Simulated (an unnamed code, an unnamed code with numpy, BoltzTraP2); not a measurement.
# Carriers in CsAgH2 (invented, alpha-NaFeO2 type), part 4 of 4

Wanted: the gap, valleys, effective masses and constant-relaxation-time transport of CsAgH2 (invented, alpha-NaFeO2 type).

unnamed code; DFT PBEsol, scalar-relativistic, plane waves, PAW.

So far, gap on the ground-state mesh (eV): step 2 (a first look on a coarse mesh) 0.856; step 3 (rough relaxation) 0.324; step 4 (relaxation) 0.278; step 5 (tight relaxation) 0.276; step 9 (curvature at the band edges) 0.276. Also electron density-of-states mass at 300 K (m_e): step 10 (transport from the interpolated bands) 2.11.

### Step 11. BoltzTraP2 (continued)

Resolved: 1.6 or more steps of the interpolation mesh to the thermal or Fermi wavevector, and some 400 points in the thermal shell; interpolated between the rows of .condtens and .halltens to the stated doping; y agrees with x. Transport, by row:

| T (K) | doping (cm^-3, + holes) | mu - E_VBM (eV) | S x (uV/K) | S z (uV/K) | sigma/tau x (1/(Ω m s)) | sigma/tau z (1/(Ω m s)) | kappa_e/tau x (W/(m K s)) | kappa_e/tau z (W/(m K s)) | R_H xyz, B along z (cm³/C) | resolved by the mesh |
| --- | --- | --- | --- | --- | --- | --- | --- | --- | --- | --- |
| 300 | -1.00e21 | 0.4266 | -57.3 | -24 | 7.67e19 | 1.31e19 | 4.88e14 | 8.22e13 | -0.00508 | yes |
| 300 | -3.00e20 | 0.3299 | -130.5 | -94.6 | 2.36e19 | 6.46e18 | 1.35e14 | 3.12e13 | -0.0173 | no |
| 300 | -1.00e20 | 0.2823 | -211.9 | -178.2 | 7.86e18 | 2.55e18 | 4.47e13 | 1.10e13 | -0.052 | no |
| 300 | -3.00e19 | 0.244 | -307.1 | -276.3 | 2.38e18 | 8.12e17 | 1.38e13 | 3.71e12 | -0.171 | no |
| 300 | -1.00e19 | 0.2136 | -395.1 | -358.7 | 8.01e17 | 2.79e17 | 5.82e12 | 2.29e12 | -0.506 | no |
| 300 | -1.00e18 | 0.1595 | -356.8 | -108.7 | 1.24e17 | 5.48e16 | 8.81e12 | 5.97e12 | -2.29 | no |
| 300 | 1.00e18 | 0.1174 | 356.3 | 499.7 | 1.19e17 | 9.76e16 | 9.08e12 | 3.79e12 | 1.52 | no |
| 300 | 1.00e19 | 0.0634 | 405.5 | 419.1 | 7.64e17 | 7.07e17 | 5.51e12 | 4.62e12 | 0.408 | no |
| 300 | 3.00e19 | 0.0332 | 316.7 | 327.6 | 2.27e18 | 2.12e18 | 1.31e13 | 1.28e13 | 0.136 | no |
| 300 | 1.00e20 | -0.0043 | 218.8 | 229.3 | 7.50e18 | 7.11e18 | 4.35e13 | 4.38e13 | 0.0395 | no |
| 300 | 3.00e20 | -0.0494 | 140.5 | 150.2 | 2.18e19 | 2.15e19 | 1.35e14 | 1.38e14 | 0.0121 | no |
| 300 | 1.00e21 | -0.1286 | 74.2 | 82 | 6.75e19 | 7.30e19 | 4.42e14 | 4.76e14 | 0.0027 | no |
| 550 | -1.00e21 | 0.4215 | -94.7 | -49.6 | 7.51e19 | 1.19e19 | 8.10e14 | 1.15e14 | -0.00515 | yes |
| 550 | -3.00e20 | 0.3079 | -184.3 | -134.3 | 2.32e19 | 5.27e18 | 2.36e14 | 5.15e13 | -0.0172 | yes |
| 550 | -1.00e20 | 0.2411 | -259.8 | -176.3 | 8.02e18 | 2.13e18 | 1.31e14 | 6.47e13 | -0.0489 | yes |
| 550 | -3.00e19 | 0.1863 | -248.1 | -10.2 | 3.19e18 | 1.14e18 | 1.84e14 | 1.15e14 | -0.1 | yes |
| 550 | -1.00e19 | 0.1586 | -131.9 | 176.9 | 2.31e18 | 1.14e18 | 2.38e14 | 1.19e14 | -0.0866 | no |
| 550 | -1.00e18 | 0.1466 | -52 | 246.7 | 2.16e18 | 1.25e18 | 2.51e14 | 1.11e14 | -0.0573 | no |
| 550 | 1.00e18 | 0.1394 | 0.1 | 281.8 | 2.13e18 | 1.34e18 | 2.55e14 | 1.06e14 | -0.0392 | no |
| 550 | 1.00e19 | 0.1235 | 113.4 | 331 | 2.24e18 | 1.68e18 | 2.44e14 | 9.10e13 | 0.00742 | no |
| 550 | 3.00e19 | 0.0962 | 245.3 | 353.9 | 2.98e18 | 2.68e18 | 1.95e14 | 7.33e13 | 0.0484 | yes |
| 550 | 1.00e20 | 0.0426 | 274.9 | 300.4 | 7.28e18 | 7.31e18 | 1.34e14 | 8.94e13 | 0.0306 | yes |
| 550 | 3.00e20 | -0.0204 | 204.6 | 217 | 2.07e19 | 2.15e19 | 2.21e14 | 2.20e14 | 0.0104 | yes |
| 550 | 1.00e21 | -0.1148 | 119.6 | 128 | 6.44e19 | 7.09e19 | 6.60e14 | 7.17e14 | 0.00262 | yes |
| 800 | -1.00e21 | 0.4108 | -123.7 | -67.7 | 7.42e19 | 1.09e19 | 1.15e15 | 1.82e14 | -0.00512 | yes |
| 800 | -3.00e20 | 0.2787 | -199.9 | -79.9 | 2.40e19 | 5.09e18 | 5.84e14 | 2.75e14 | -0.0157 | yes |
| 800 | -1.00e20 | 0.2039 | -181.4 | 91.6 | 1.13e19 | 3.78e18 | 7.86e14 | 4.15e14 | -0.0269 | yes |
| 800 | -3.00e19 | 0.1653 | -87.3 | 216.8 | 8.70e18 | 4.31e18 | 9.66e14 | 3.95e14 | -0.0223 | no |
| 800 | -1.00e19 | 0.1521 | -39.7 | 248 | 8.34e18 | 4.75e18 | 1.00e15 | 3.72e14 | -0.0173 | no |
| 800 | -1.00e18 | 0.1465 | -18.1 | 258.4 | 8.28e18 | 4.98e18 | 1.01e15 | 3.62e14 | -0.0147 | no |
| 800 | 1.00e18 | 0.1452 | -13.2 | 260.7 | 8.27e18 | 5.03e18 | 1.01e15 | 3.59e14 | -0.0141 | no |
| 800 | 1.00e19 | 0.1382 | 14.2 | 271.8 | 8.26e18 | 5.37e18 | 1.01e15 | 3.46e14 | -0.0103 | no |
| 800 | 3.00e19 | 0.1271 | 57.1 | 284.7 | 8.38e18 | 5.99e18 | 9.99e14 | 3.26e14 | -0.00392 | no |
| 800 | 1.00e20 | 0.089 | 171.7 | 294.2 | 1.03e19 | 9.23e18 | 8.47e14 | 2.76e14 | 0.00774 | yes |
| 800 | 3.00e20 | 0.0185 | 216.4 | 246.9 | 2.06e19 | 2.16e19 | 5.88e14 | 3.31e14 | 0.00797 | yes |
| 800 | 1.00e21 | -0.0937 | 149.3 | 156.6 | 6.10e19 | 6.79e19 | 8.74e14 | 8.55e14 | 0.00252 | yes |

Where its mesh resolves the carriers it lies within 1 µV/K of the own sums, in the mean over directions.

### Step 12. Transport again, with the gap or the interpolation changed

Another number of star functions tests whether the interpolation has settled.

This step: DFT PBEsol, scalar-relativistic, plane waves, PAW (unnamed code with numpy post-processing).

Numbers from this step:

- electron density-of-states mass at 300 K: 2.1 m_e, all valleys; rough where light

Mean of the diagonal. Table of Seebeck coefficient by n-type doping:

| n-type doping (cm^-3) | 300 K (μV/K) | 600 K (μV/K) | 900 K (μV/K) |
| --- | --- | --- | --- |
| 1.0e17 | 49.6 | 81.9 | 72.8 |
| 1.0e18 | -287 | 75.4 | 71.6 |
| 3.0e18 | -434 | 60.8 | 69.2 |
| 1.0e19 | -386 | 10.3 | 60.4 |
| 3.0e19 | -299 | -108 | 35.4 |
| 1.0e20 | -202 | -216 | -41.9 |
| 3.0e20 | -119 | -173 | -135 |
| 1.0e21 | -45.6 | -85.8 | -111 |

Mean of the diagonal. Seebeck coefficient against p-type doping:

| p-type doping (cm^-3) | 300 K (μV/K) | 600 K (μV/K) | 900 K (μV/K) |
| --- | --- | --- | --- |
| 1.0e17 | 144 | 83.3 | 73 |
| 1.0e18 | 414 | 89.8 | 74.1 |
| 3.0e18 | 482 | 104 | 76.6 |
| 1.0e19 | 411 | 150 | 85.2 |
| 3.0e19 | 321 | 241 | 109 |
| 1.0e20 | 223 | 281 | 174 |
| 3.0e20 | 144 | 216 | 218 |
| 1.0e21 | 76.7 | 129 | 159 |

The hot, lightly doped rows show conduction by both carriers. Its onset is set by the gap, which a semilocal level does not get right.

Settings: bands on 18×18×18 points, 7664 star functions (12 a point), sums on 120×120×120; no shift of the gap.

For p-type 1e18 cm⁻³ at 900 K the Seebeck coefficient goes from 74 to 74 µV/K.

### Step 13. Outcome

| Quantity | Value |
| --- | --- |
| gap | 0.266 eV, indirect |
| valence-band maximum | k = (0.23, 0.45, 0.71) |
| conduction-band minimum | L |
| electron masses (mₑ) | 0.134, 0.275, 1.69 |
| electron valleys | 3 |
| hole masses (mₑ) | 0.219, 0.303, 17.6 |
| hole valleys | 12 |
| Seebeck coefficient at 300 K, n-type 1e19 cm⁻³ (x, y, z) | -399, -399, -361 µV/K |
| Seebeck coefficient at 300 K, p-type 1e19 cm⁻³ (x, y, z) | 407, 407, 420 µV/K |

CsAgH2 (invented, alpha-NaFeO2 type) has an indirect gap of 0.27 eV at this level, from k = (0.23, 0.45, 0.71) to L, with conductivity masses of 0.26 mₑ (from the curvature) for electrons and 0.38 mₑ for holes. The conduction valley is strongly anisotropic: its heaviest mass is 13 times its lightest. A second conduction valley lies only 0.001 eV higher, about kT at 300 K or less and within the error of the functional, so it shares the electrons and the place of the minimum is not settled. At 1e20 cm⁻³ and 300 K the power factor over τ is larger for holes, by a factor of 1.4; equal relaxation times are assumed, which favours heavy bands. At low doping and high temperature, carriers excited across this gap cut the Seebeck coefficient and raise the Lorenz number. BoltzTraP2 and the finer own interpolation differ by 1 µV/K in the median over 1 shared points, 1 at most. Semilocal functionals usually give gaps that are too small, and light masses that are too light along with them. Spin–orbit coupling is left out, which can shift and split bands of the heavier elements. The structure was built on a prototype and is not known to exist; its stability against other structures was not tested. The strained cells run in the unnamed code gave a negative elastic constant or turned metallic, so no strain derivatives are taken from them. A zone-centre mode is imaginary: this structure is unstable and would distort. An elastic constant combination is negative: this structure is mechanically unstable. A valley off the symmetry points is so flat that its masses mean little at room temperature.

Wall times in the study that this comes from, which may hold more runs than are used here (CsAgH2, 4 atoms), all on 2 threads of Intel Xeon Platinum 8488C (Sapphire Rapids), shared host:

| program | run | level | k-mesh | cutoff | dense mesh | runs | wall time |
| --- | --- | --- | --- | --- | --- | --- | --- |
| unnamed code | SCF | PBEsol | 6×6×6 | 420 eV | – | 1 | 1.2 s |
| unnamed code | cell relaxation | PBEsol | 6×6×6 to 12×12×12 | 420 eV | – | 3 | 9.6 to 16 s each |
| unnamed code | SCF, dense-mesh levels and bands, from a saved state | PBEsol | 12×12×12 | 420 eV | 18×18×18 | 1 | 14 s |
| unnamed code | SCF and states at listed k-points, from a saved state | PBEsol | 12×12×12 | 420 eV | – | 3 | 5.7 to 9.1 s each |
| BoltzTraP2 | BoltzTraP2 interpolation and integration | PBEsol | – | – | 18×18×18 | 1 | 6.9 s |
| unnamed code | relaxation of atoms and states at listed k-points | PBEsol | 9×9×9 | 420 eV | – | 6 | 5 to 21 s each |
| unnamed code | SCF (altered settings) | PBEsol | 9×9×9 | 420 eV | – | 1 | 1.4 s |
| unnamed code | DFPT phonons | PBEsol | 12×12×12 | 420 eV | – | 1 | 6.8 min |
| unnamed code | SCF | PBE, spin-orbit | 12×12×12 | 420 eV | – | 2 | 30 to 37 s each |
| unnamed code | SCF, dense-mesh levels and bands, from a saved state | PBE, spin-orbit | 12×12×12 | 420 eV | 18×18×18 | 1 | 2.3 min |
| unnamed code | SCF and states at listed k-points, from a saved state | PBE, spin-orbit | 12×12×12 | 420 eV | – | 3 | 37 to 72 s each |
| BoltzTraP2 | BoltzTraP2 interpolation and integration | PBE, spin-orbit | – | – | 18×18×18 | 1 | 6.8 s |
| unnamed code | SCF | r2SCAN | 12×12×12 | 500 eV | – | 1 | 9.8 s |
| unnamed code | SCF, dense-mesh levels and bands, from a saved state | r2SCAN | 12×12×12 | 500 eV | 18×18×18 | 1 | 23 s |
| unnamed code | SCF and states at listed k-points, from a saved state | r2SCAN | 12×12×12 | 500 eV | – | 3 | 9.7 to 15 s each |
| BoltzTraP2 | BoltzTraP2 interpolation and integration | r2SCAN | – | – | 18×18×18 | 1 | 5.6 s |

[Hosts, paths, dates, database ids (printed as entryN), source tags and the programs' standing remarks are cut or masked in the printed files.]
